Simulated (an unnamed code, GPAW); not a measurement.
# Work function of C/Cu(111) at several levels, part 2 of 3

Wanted: work functions and dipole of C/Cu(111).

GPAW 26.7.0 and the unnamed code; unnamed-code plane waves; slab in vacuum with a dipole correction, relaxation; PAW set soft_1 (the session's first sound run).

So far, upper work function (eV): step 2 (relaxing the atoms) 6.22.

## (3) Plane waves, PBE

With the geometry fixed, the planar mean of the potential gives the vacuum level on each side.

This step: GPAW, PAW setups; slab in vacuum (GPAW 26.7.0).

Input file run.py:

```python
import json
import numpy as np
from ase import Atoms
from gpaw import GPAW, PW

slab = Atoms(
    ['Cu', 'Cu', 'Cu', 'Cu', 'Cu', 'Cu', 'Cu', 'Cu', 'Cu', 'Cu', 'Cu', 'Cu', 'Cu', 'Cu', 'Cu', 'Cu', 'C', 'C'],
    positions=[
        [-0.00000, 0.00000, 9.00000],
        [1.27633, 0.73689, 11.08423],
        [2.55266, 1.47877, 13.17434],
        [-0.00000, -0.07335, 15.34358],
        [1.27633, 2.21066, 9.00000],
        [2.55266, 2.94755, 11.08423],
        [3.82898, 3.68987, 13.17246],
        [1.27633, 2.23742, 15.28152],
        [2.55266, 0.00000, 9.00000],
        [3.82898, 0.73689, 11.08423],
        [5.10531, 1.47877, 13.17434],
        [2.55266, -0.07335, 15.34358],
        [3.82898, 2.21066, 9.00000],
        [5.10531, 2.94755, 11.08423],
        [6.38164, 3.68987, 13.17246],
        [3.82898, 2.23742, 15.28152],
        [1.27633, 0.80882, 16.46126],
        [3.82898, 0.80882, 16.46126]],
    cell=[[5.10531, 0.0, 0.0], [2.55266, 4.42133, 0.0], [0.0, 0.0, 25.72049]],
    pbc=[True, True, False])

slab.calc = GPAW(mode=PW(500), xc='PBE', kpts={'size': (7, 7, 1), 'gamma': True},
                 occupations={'name': 'fermi-dirac', 'width': 0.1}, nbands='160%',
                 convergence={'density': 1e-05}, maxiter=200,
                 poissonsolver={'dipolelayer': 'xy'},
                 symmetry={'tolerance': 1e-3}, txt='slab.txt')
result = {}
energy = slab.get_potential_energy()
fermi = slab.calc.get_fermi_level()
v = slab.calc.get_electrostatic_potential().mean((0, 1)) - fermi
n = slab.calc.get_pseudo_density().mean((0, 1))
L = slab.cell[2, 2]
z = np.arange(len(v)) * L / len(v)
low, high = slab.positions[:, 2].min(), slab.positions[:, 2].max()
below, above = np.interp([low - 6.8, high + 6.8], z, v)
slopes = [np.interp(x, z, np.gradient(v, z)) for x in (low - 6.8, high + 6.8)]
eps = np.array([[slab.calc.get_eigenvalues(k, s) for k in range(len(slab.calc.get_ibz_k_points()))]
                for s in range(slab.calc.get_number_of_spins())]) - fermi
top, bottom = eps[eps < 0].max(), eps[eps > 0].min()
dipole = slab.get_dipole_moment()[2]
print(f'energy {energy:.4f} eV, Fermi level {fermi:.4f} eV, dipole {dipole:.5f} e A')
print(f'potential 6.8 A off the faces, from the Fermi level: lower {below:.4f} eV, upper {above:.4f} eV')
print(f'slope of the potential there: lower {slopes[0]:.5f}, upper {slopes[1]:.5f} eV/A')
print(f'nearest levels on the mesh: {top:.4f} and {bottom:.4f} eV')
print('magnetic moment', round(slab.get_magnetic_moment(), 3))
result.update(energy=energy, fermi=fermi, dipole=dipole, below=below, above=above, slopes=slopes, edges=[top, bottom],
              z=z.tolist(), v=v.tolist(), n=n.tolist(), positions=slab.positions.tolist(),
              forces=slab.get_forces(apply_constraint=False).tolist(), moments=slab.get_magnetic_moments().tolist())
json.dump(result, open('result.json', 'w'))
```

The run is started by

```bash
> OMP_NUM_THREADS=1 OPENBLAS_NUM_THREADS=1 python run.py
```

Log:

```text
energy -66.0660 eV, Fermi level -0.7400 eV, dipole -0.17110 e A
potential 6.8 A off the faces, from the Fermi level: lower 4.8417 eV, upper 6.2183 eV
slope of the potential there: lower -0.00001, upper -0.00001 eV/A
nearest levels on the mesh: -0.0251 and 0.0043 eV
magnetic moment 0.0
```

This step gave:

| Property | Result |
| --- | --- |
| dipole along the normal | -0.1711 e·Å |
| levels nearest the Fermi level on the mesh | -0.02511, 0.004310 eV from the Fermi level |
| upper work function | 6.218 eV |
| lower work function | 4.842 eV |

The electrostatic potential energy of an electron (without an applied field's), less the Fermi level, planar mean oscillates, so the rows of the table below give means over windows of 1 Å about each position, cut where the curve ends. Its maxima inside the range that stand out by 2 % of the span (Å: eV): 10.0: -0.0207, 12.1: 0.00596, 14.2: 0.0741, 16.1: -5.27. Its minima: 9.0: -18.8, 11.1: -19.1, 13.1: -19.1, 15.3: -19.7, 16.4: -6.53.

Table of electrostatic potential energy of an electron (without an applied field's), less the Fermi level, planar mean by z; means over each step:

```csv
z (Å),"electrostatic potential energy of an electron (without an applied field's), less the Fermi level, planar mean (eV)"
0,5.10
1,4.84
2,4.84
3,4.84
4,4.84
5,4.84
6,4.82
7,4.51
8,0.538
9,-14.1
10,-2.06
11,-14.1
12,-2.42
13,-13.4
14,-3.14
15,-12.2
16,-8.36
17,1.40
18,5.99
19,6.21
20,6.22
21,6.22
22,6.22
23,6.22
24,6.22
25,6.19
```

The pseudo valence density, planar mean oscillates, so the rows of the table below give means over windows of 2.1 Å about each position, cut where the curve ends. Its maxima inside the range that stand out by 2 % of the span (Å: e/Å³): 9.0: 2.40, 11.1: 2.41, 13.1: 2.42, 15.2: 2.33. Its minima: 10.1: 0.242, 12.2: 0.245, 14.3: 0.229.

Table of pseudo valence density, planar mean by z; means over each step:

```csv
z (Å),"pseudo valence density, planar mean (e/Å³)"
3.15,0
5.25,2.9e-4
7.35,0.0703
9.45,0.929
11.55,0.931
13.65,0.921
15.75,0.978
17.85,0.0514
19.95,8.0e-5
```

Force by atom:

```csv
atom,x (eV/Å),y (eV/Å),z (eV/Å),size
Cu1,0.000,-0.005,-0.067,0.067
Cu2,0.000,0.007,0.007,0.010
Cu3,0.000,-0.003,0.009,0.010
Cu4,0.000,-0.105,-0.099,0.144
Cu5,0.000,0.003,-0.080,0.080
Cu6,0.000,-0.004,0.017,0.018
Cu7,0.000,0.001,0.009,0.009
Cu8,0.000,0.127,-0.058,0.139
Cu9,0.000,-0.005,-0.067,0.067
Cu10,0.000,0.007,0.007,0.010
Cu11,0.000,-0.003,0.009,0.010
Cu12,0.000,-0.105,-0.099,0.144
Cu13,0.000,0.003,-0.080,0.080
Cu14,0.000,-0.004,0.017,0.018
Cu15,0.000,0.001,0.009,0.009
Cu16,0.000,0.127,-0.058,0.139
C17,0.000,-0.020,0.260,0.261
C18,0.000,-0.020,0.260,0.261
```

The potential is flat to 1.4e-5 eV/Å where it is read, so the vacuum is wide enough. The geometry is the other program's minimum; here the largest force on a free atom is 0.26 eV/Å.

## (4) Self-consistent run: xc = "RPBE"

The same geometry under RPBE, to see how far the functional moves the levels against the vacuum.

Changes to run.py since step 3:

```diff
@@ -29,3 +29,3 @@
 
-slab.calc = GPAW(mode=PW(500), xc='PBE', kpts={'size': (7, 7, 1), 'gamma': True},
+slab.calc = GPAW(mode=PW(500), xc='RPBE', kpts={'size': (7, 7, 1), 'gamma': True},
                  occupations={'name': 'fermi-dirac', 'width': 0.1}, nbands='160%',
```

Log:

```text
energy -57.7698 eV, Fermi level -0.5936 eV, dipole -0.17786 e A
potential 6.8 A off the faces, from the Fermi level: lower 4.6676 eV, upper 6.0983 eV
slope of the potential there: lower -0.00002, upper 0.00000 eV/A
nearest levels on the mesh: -0.0243 and 0.0053 eV
magnetic moment 0.0
```

This step gave:

```yaml
dipole_along_the_normal: -0.1779 e·Å
levels_nearest_the_fermi_level_on_the_mesh: -0.02434, 0.005276 eV from the Fermi level
upper_work_function: 6.098 eV
lower_work_function: 4.668 eV
```

The electrostatic potential energy of an electron (without an applied field's), less the Fermi level, planar mean by z:

```csv
z (Å),"electrostatic potential energy of an electron (without an applied field's), less the Fermi level, planar mean (eV)"
0.0,5.38
0.5,4.67
1.0,4.67
1.5,4.67
2.0,4.67
2.5,4.67
3.0,4.67
3.5,4.67
4.0,4.67
4.5,4.67
5.0,4.67
5.5,4.66
6.0,4.65
6.5,4.59
7.0,4.40
7.5,3.75
8.0,1.40
8.5,-7.18
9.0,-18.9
9.5,-7.25
10.0,-0.198
10.5,-5.32
11.0,-18.6
11.5,-9.88
12.0,-0.511
12.5,-3.38
13.0,-16.9
13.5,-12.7
14.0,-1.23
14.5,-1.58
15.0,-13.6
15.5,-17.4
16.0,-5.91
16.5,-6.10
17.0,2.41
17.5,5.33
18.0,5.94
18.5,6.06
19.0,6.09
19.5,6.10
20.0,6.10
20.5,6.10
21.0,6.10
21.5,6.10
22.0,6.10
22.5,6.10
23.0,6.10
23.5,6.10
24.0,6.10
24.5,6.10
25.0,6.10
25.5,5.82
```

The pseudo valence density, planar mean oscillates, so the rows of the table below give means over windows of 2.1 Å about each position, cut where the curve ends. Its maxima inside the range that stand out by 2 % of the span (Å: e/Å³): 9.0: 2.40, 11.1: 2.42, 13.1: 2.42, 15.2: 2.33. Its minima: 10.1: 0.242, 12.2: 0.244, 14.3: 0.228.

Pseudo valence density, planar mean against z; means over each step:

z (Å), pseudo valence density, planar mean (e/Å³) and a bar:
```
     3.15       0.00 
     5.25       0.00 
     7.35       0.07 ##
     9.45       0.93 #############################
    11.55       0.93 #############################
    13.65       0.92 ############################
    15.75       0.98 ##############################
    17.85       0.05 ##
    19.95       0.00
```

Force by atom:

```csv
atom,x (eV/Å),y (eV/Å),z (eV/Å),size
Cu1,0.000,-0.005,-0.250,0.250
Cu2,0.000,0.008,0.007,0.011
Cu3,0.000,-0.009,0.026,0.028
Cu4,0.000,-0.167,-0.152,0.226
Cu5,0.000,0.002,-0.263,0.263
Cu6,0.000,-0.004,0.018,0.018
Cu7,0.000,0.005,0.019,0.019
Cu8,0.000,0.200,-0.032,0.202
Cu9,0.000,-0.005,-0.250,0.250
Cu10,0.000,0.008,0.007,0.011
Cu11,0.000,-0.009,0.026,0.028
Cu12,0.000,-0.168,-0.152,0.226
Cu13,0.000,0.002,-0.263,0.263
Cu14,0.000,-0.004,0.018,0.018
Cu15,0.000,0.005,0.019,0.019
Cu16,0.000,0.200,-0.032,0.202
C17,0.000,-0.030,0.627,0.628
C18,0.000,-0.030,0.627,0.628
```

The upper face's work function is 6.098 eV, against 6.218 eV in the first plane-wave PBE run at this geometry.

## (5) OptPBE vdW: xc = "optPBE-vdW"

The same geometry under optPBE-vdW, to see how far the functional moves the levels against the vacuum (the van der Waals functionals take revPBE setups).

Changes to run.py since step 4:

```diff
@@ -29,3 +29,3 @@
 
-slab.calc = GPAW(mode=PW(500), xc='RPBE', kpts={'size': (7, 7, 1), 'gamma': True},
+slab.calc = GPAW(mode=PW(500), xc='optPBE-vdW', kpts={'size': (7, 7, 1), 'gamma': True},
                  occupations={'name': 'fermi-dirac', 'width': 0.1}, nbands='160%',
```

Log:

```text
energy -239.4789 eV, Fermi level -0.8447 eV, dipole -0.17870 e A
potential 6.8 A off the faces, from the Fermi level: lower 4.9889 eV, upper 6.4264 eV
slope of the potential there: lower -0.00004, upper -0.00001 eV/A
nearest levels on the mesh: -0.0029 and 0.0075 eV
magnetic moment 0.0
```

This step gave:

```
dipole along the normal                    : -0.1787 e·Å
levels nearest the Fermi level on the mesh : -0.002933, 0.007494 eV from the Fermi level
upper work function                        : 6.426 eV
lower work function                        : 4.989 eV
```

The upper face's work function is 6.426 eV, against 6.218 eV in the first plane-wave PBE run at this geometry.

## (6) Self-consistent run: xc = "vdW-DF2"

The same geometry under vdW-DF2, to see how far the functional moves the levels against the vacuum (the van der Waals functionals take revPBE setups).

Changes to run.py since step 5:

```diff
@@ -29,3 +29,3 @@
 
-slab.calc = GPAW(mode=PW(500), xc='optPBE-vdW', kpts={'size': (7, 7, 1), 'gamma': True},
+slab.calc = GPAW(mode=PW(500), xc='vdW-DF2', kpts={'size': (7, 7, 1), 'gamma': True},
                  occupations={'name': 'fermi-dirac', 'width': 0.1}, nbands='160%',
```

Log:

```text
energy -974.5772 eV, Fermi level -0.9235 eV, dipole -0.17779 e A
potential 6.8 A off the faces, from the Fermi level: lower 5.1664 eV, upper 6.5968 eV
slope of the potential there: lower -0.00016, upper 0.00003 eV/A
nearest levels on the mesh: -0.0026 and 0.0032 eV
magnetic moment 0.0
```

This step gave:

- dipole along the normal: -0.1778 e·Å
- levels nearest the Fermi level on the mesh: -0.002588, 0.003223 eV from the Fermi level
- upper work function: 6.597 eV
- lower work function: 5.166 eV

The electrostatic potential energy of an electron (without an applied field's), less the Fermi level, planar mean oscillates, so the rows of the table below give means over windows of 1 Å about each position, cut where the curve ends. Its maxima inside the range that stand out by 2 % of the span (Å: eV): 10.0: -0.352, 12.1: -0.328, 14.2: -0.240, 16.1: -5.22. Its minima: 9.0: -18.7, 11.1: -19.1, 13.1: -19.1, 15.3: -19.7, 16.4: -6.42.

Table of electrostatic potential energy of an electron (without an applied field's), less the Fermi level, planar mean by z; means over each step:

z (Å), electrostatic potential energy of an electron (without an applied field's), less the Fermi level, planar mean (eV) and a bar from the least value:
```
        0        5.4 ############################
        1        5.2 ############################
        2        5.2 ############################
        3        5.2 ############################
        4        5.2 ############################
        5        5.2 ############################
        6        5.1 ############################
        7        4.8 ###########################
        8        0.6 #####################
        9      -14.1 
       10       -2.3 #################
       11      -14.2 
       12       -2.7 #################
       13      -13.5 #
       14       -3.4 ################
       15      -12.3 ###
       16       -8.3 ########
       17        1.6 #######################
       18        6.3 ##############################
       19        6.6 ##############################
       20        6.6 ##############################
       21        6.6 ##############################
       22        6.6 ##############################
       23        6.6 ##############################
       24        6.6 ##############################
       25        6.6 ##############################
```

The upper face's work function is 6.597 eV, against 6.218 eV in the first plane-wave PBE run at this geometry.

## (7) Real-space grid: mode = "fd"

A real-space grid is a second complete basis, so it checks the plane-wave result.

Changes to run.py since step 6:

```diff
@@ -3,3 +3,3 @@
 from ase import Atoms
-from gpaw import GPAW, PW
+from gpaw import GPAW
 
@@ -29,3 +29,3 @@
 
-slab.calc = GPAW(mode=PW(500), xc='vdW-DF2', kpts={'size': (7, 7, 1), 'gamma': True},
+slab.calc = GPAW(mode='fd', h=0.18, xc='PBE', kpts={'size': (7, 7, 1), 'gamma': True},
                  occupations={'name': 'fermi-dirac', 'width': 0.1}, nbands='160%',
```

Log:

```text
energy -68.2937 eV, Fermi level -5.5292 eV, dipole -0.17159 e A
potential 6.8 A off the faces, from the Fermi level: lower 4.8389 eV, upper 6.2196 eV
slope of the potential there: lower -0.00000, upper 0.00000 eV/A
nearest levels on the mesh: -0.0240 and 0.0046 eV
magnetic moment 0.0
```

This step gave:

| Property | Result |
| --- | --- |
| dipole along the normal | -0.1716 e·Å |
| levels nearest the Fermi level on the mesh | -0.02398, 0.004615 eV from the Fermi level |
| upper work function | 6.220 eV |
| lower work function | 4.839 eV |

The upper face's work function is 6.220 eV, against 6.218 eV in the first plane-wave PBE run at this geometry.

## (8) All levels side by side

The runs compared:

```csv
no.,run,upper work function (eV),lower work function (eV)
1,pw,6.218,4.842
2,RPBE,6.098,4.668
3,optPBE vdW,6.426,4.989
4,vdW DF2,6.597,5.166
5,fd,6.220,4.839
```

(Continued in part 3 of 3.)

[Logs are printed without paths, hosts, clocks, repeated set-up lines and the standing remarks that a program may print on its own settings, such as how far it seeks lower states.]

[Hosts, paths, dates, database ids (printed as entryN), source tags and the programs' standing remarks are cut or masked in the printed files.]
